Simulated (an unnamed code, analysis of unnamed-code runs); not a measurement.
Computed results, one entry a study.

## Core levels around Cu_Li in LiCl (Fm-3m)

The cell holds 64 atoms: 31 Li, 32 Cl and 1 Cu. Its edges and angles: a = 9.929 Å, b = 9.929 Å, c = 9.929 Å, α = 90.0°, β = 90.0°, γ = 90.0°. It derives from LiCl (space group Fm-3m). Nearest the centre at fractional (0.500, 0.500, 0.500): Cu57 at 0.01 Å, Cl62 at 2.30 Å, Cl53 at 2.30 Å, Cl61 at 2.31 Å, Cl46 at 2.31 Å, Cl63 at 2.56 Å, Cl31 at 2.56 Å, Li60 at 3.56 Å. The cell carries charge +2.

| Item | Value |
| --- | --- |
| method | plane-wave PAW DFT, LDA; single point of a charged defect supercell with a full core hole on one atom (and 1 further level or step) |
| program | unnamed code and analysis of the unnamed code runs 0.2.0 |
| settings of one run | cutoff 420 eV, 1×1×1 k-mesh, smearing width 0.01 eV, host energy dense -624.738 eV/atom, host miss at planned k 0.0112287 eV/atom, planned k 1x1x1 Gamma-centred, hole atom 46, distance 5.52 Å, cell from the host's, relaxed in a run of its own |
| cost | 6 runs, 91 s in all on 4 threads of Arm Neoverse V1, shared host (the runs of this entry) |
| notes | The cell carries charge +2 in a uniform background. The run is spin-polarised, with a total moment of 1.00 μB a cell (absolute 1.13). One k-point samples the zone, so gaps and level spacings can miss the band edges. The program’s warnings: stability check not made. Keep in mind: sampling at the zone centre alone can move energies of charged and open-shell states by tenths of an eV or more in cells of this size; LDA makes the gap too small and tends to spread out bound carriers. |
| shift of Cl 2p on Cl62, 2.3 Å from the centre | +0.27 eV |
| shift of Cl 2p on Cl47, 5.5 Å from the centre | +0.05 eV |
| shift of Cl 2p on Cl63, 2.6 Å from the centre | -0.02 eV |
| shift of Cl 2p on Cl56, 4.3 Å from the centre | -0.01 eV |

The largest shift is +0.27 eV, on Cl62: the images of the charged defect can move it by tenths of an eV, so its size isn't settled. Total-energy differences hold the final-state screening. The far atom is only some ångströms off, so it stands for the bulk roughly; holes see their images.

[Hosts, paths, dates, database ids (printed as entryN), source tags and the programs' standing remarks are cut or masked in the printed files.]
